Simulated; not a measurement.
Entries from a set of simulations; values are calculated unless marked as measured.

## Simulated STM of Al(100)-c(2x2)-Cu surface alloy

The cell holds 8 atoms: 7 Al and 1 Cu. Cell: a = 4.050 Å, b = 4.050 Å, c = 23.551 Å, α = 90.0°, β = 90.0°, γ = 90.0°. Vacuum lies along c.

```
method                                                              : plane-wave DFT, LDA, built-in PAW; Tersoff-Hamann images (and 1 further level or step)
program                                                             : unnamed code
settings of one run                                                 : cutoff 420 eV, 16×16×1 k-mesh, smearing width 0.05 eV, surface Al(100)-c(2x2)-Cu surface alloy, biases (-0.2, -0.7, -1.5, 0.2, 0.7, 1.5) V, heights (3, 5) Å
cost                                                                : 4 runs, 4.3 min in all on 2 threads of Arm Neoverse N1, shared host (the runs of this entry)
notes                                                               : The program’s warnings: xc potential rough in thin density. The in-plane cell was held at the value typed in, not relaxed.
work function                                                       : 4.58 eV
filled states, sample bias -0.2 V, setpoint the mean density at 3 Å : corrugation 0.69 Å, highest over Al
filled states, sample bias -0.2 V, setpoint the mean density at 5 Å : corrugation 0.32 Å, highest over Al
filled states, sample bias -0.7 V, setpoint the mean density at 3 Å : corrugation 0.45 Å, highest over Al
filled states, sample bias -0.7 V, setpoint the mean density at 5 Å : corrugation 0.20 Å, highest over Al
filled states, sample bias -1.5 V, setpoint the mean density at 3 Å : corrugation 0.42 Å, highest over Al
filled states, sample bias -1.5 V, setpoint the mean density at 5 Å : corrugation 0.17 Å, highest over Al
empty states, sample bias +0.2 V, setpoint the mean density at 3 Å  : corrugation 0.23 Å, highest over Al
empty states, sample bias +0.2 V, setpoint the mean density at 5 Å  : corrugation 0.070 Å, highest over Al
empty states, sample bias +0.7 V, setpoint the mean density at 3 Å  : corrugation 0.43 Å, highest over Al
empty states, sample bias +0.7 V, setpoint the mean density at 5 Å  : corrugation 0.24 Å, highest over Al
empty states, sample bias +1.5 V, setpoint the mean density at 3 Å  : corrugation 0.44 Å, highest over Al
empty states, sample bias +1.5 V, setpoint the mean density at 5 Å  : corrugation 0.23 Å, highest over Al
```

The bright spots lie over Al in the filled states and over Al in the empty states, with corrugations from 0.070 to 0.69 Å. Between 3 and 5 Å the density falls as exp(−2κz) with κ from 1.19 to 1.21 Å⁻¹, so the current drops by a factor of 11 to 11 per ångström.

[Logs are printed without paths, hosts, clocks, repeated set-up lines and the standing remarks that a program may print on its own settings, such as how far it seeks lower states.]

[Hosts, paths, dates, database ids (printed as entryN), source tags and the programs' standing remarks are cut or masked in the printed files.]
